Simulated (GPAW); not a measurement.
## Ti chain with an O atom bridging one bond: current against bias, fitted and tested on a withheld row

System: Ti chain with an O atom bridging one bond, 16 Ti and 1 O in the cell. Cell as run: a = 9.000, b = 9.000, c = 37.000 Å, angles 90.0, 90.0, 90.0°, 17 atoms. From the study “A Ti chain with an O atom bridging one bond: relaxation, then transmission at several levels”.

Method: GPAW LCAO, PAW setups; relaxation of the junction within the symmetry of its start, lead ends held; GPAW LCAO, PAW setups; Landauer transmission from Green's functions with principal layers (ASE), zero bias (GPAW 26.7.0). Settings shared by all rows: DZP basis, PBE, grid spacing 0.18 Å, smearing width 0.1 eV, energies (-2, 2, 0.025) eV, broadening 0.0001 eV, 1×1×2 SCF mesh, 10 k-points along the leads, period 11.5 Å, temperature 300 K. This run has no spin polarisation, although Ti can carry a moment. The leads kept an estimated spacing and the cell its length, so the junction may be under some tension or compression. The geometry comes from the orbital basis, which tends to overbind, and kept the symmetry of the start, so a structure of lower symmetry may lie lower. The run had no spin polarisation, so a magnetic state, which chains and small molecules with open shells often have, wasn't tested. The currents use the zero-bias T(E) throughout, which holds only while the bias is small against the distance to the nearest feature.

Current through one cell, from the zero-bias transmission. not self-consistent under bias; the bias window is split evenly.

Computed values, one withheld:

| bias (V) | current (μA) |
| --- | --- |
| 0.1 | 12.0 |
| 0.2 | 23.9 |
| 0.5 | 59.0 |
| 1 | ? |
| 1.5 | 196.7 |
| 2 | 263.1 |

Q: Choose a law, fit it, and give the withheld current (bias = 1 V).

**Law.** With a transmission fixed at zero bias and a window split evenly, the current is odd in the bias: the first term is the conductance and the next ones follow the change of the transmission across the window. In symbols, I = c1 V + c3 V³ + c5 V⁵, with current in μA.

**Fit.** Least squares on 5 rows gives c1 = 116.258, c3 = 10.179 and c5 = -1.5887.

| bias (V) | computed | fit | computed − fit |
| --- | --- | --- | --- |
| 0.1 | 12.0 | 11.64 | 0.36 |
| 0.2 | 23.9 | 23.33 | 0.57 |
| 0.5 | 59.0 | 59.35 | -0.35 |
| 1.5 | 196.7 | 196.68 | 0.02 |
| 2 | 263.1 | 263.11 | -0.01 |

In this fit the linear term is a conductance of 1.5 G₀ (G₀ = 77.48 μS).

**Prediction.** At bias = 1 V the law predicts 124.85 μA. The computed value is 122.7 μA, 2.15 below the prediction (1.7 % of it). The row lies between fitted rows, so this is an interpolation. The miss is 6.3 times the rms residual of the fit, 0.34.

Run time: 6.2 min on 1 thread of Arm Neoverse V1, shared host (GPAW, transmission, PBE, LCAO, Ti16O, 17 atoms, k-mesh 1×1×2, basis dzp, transverse mesh 1×1).

[Hosts, paths, dates, database ids (printed as entryN), source tags and the programs' standing remarks are cut or masked in the printed files.]
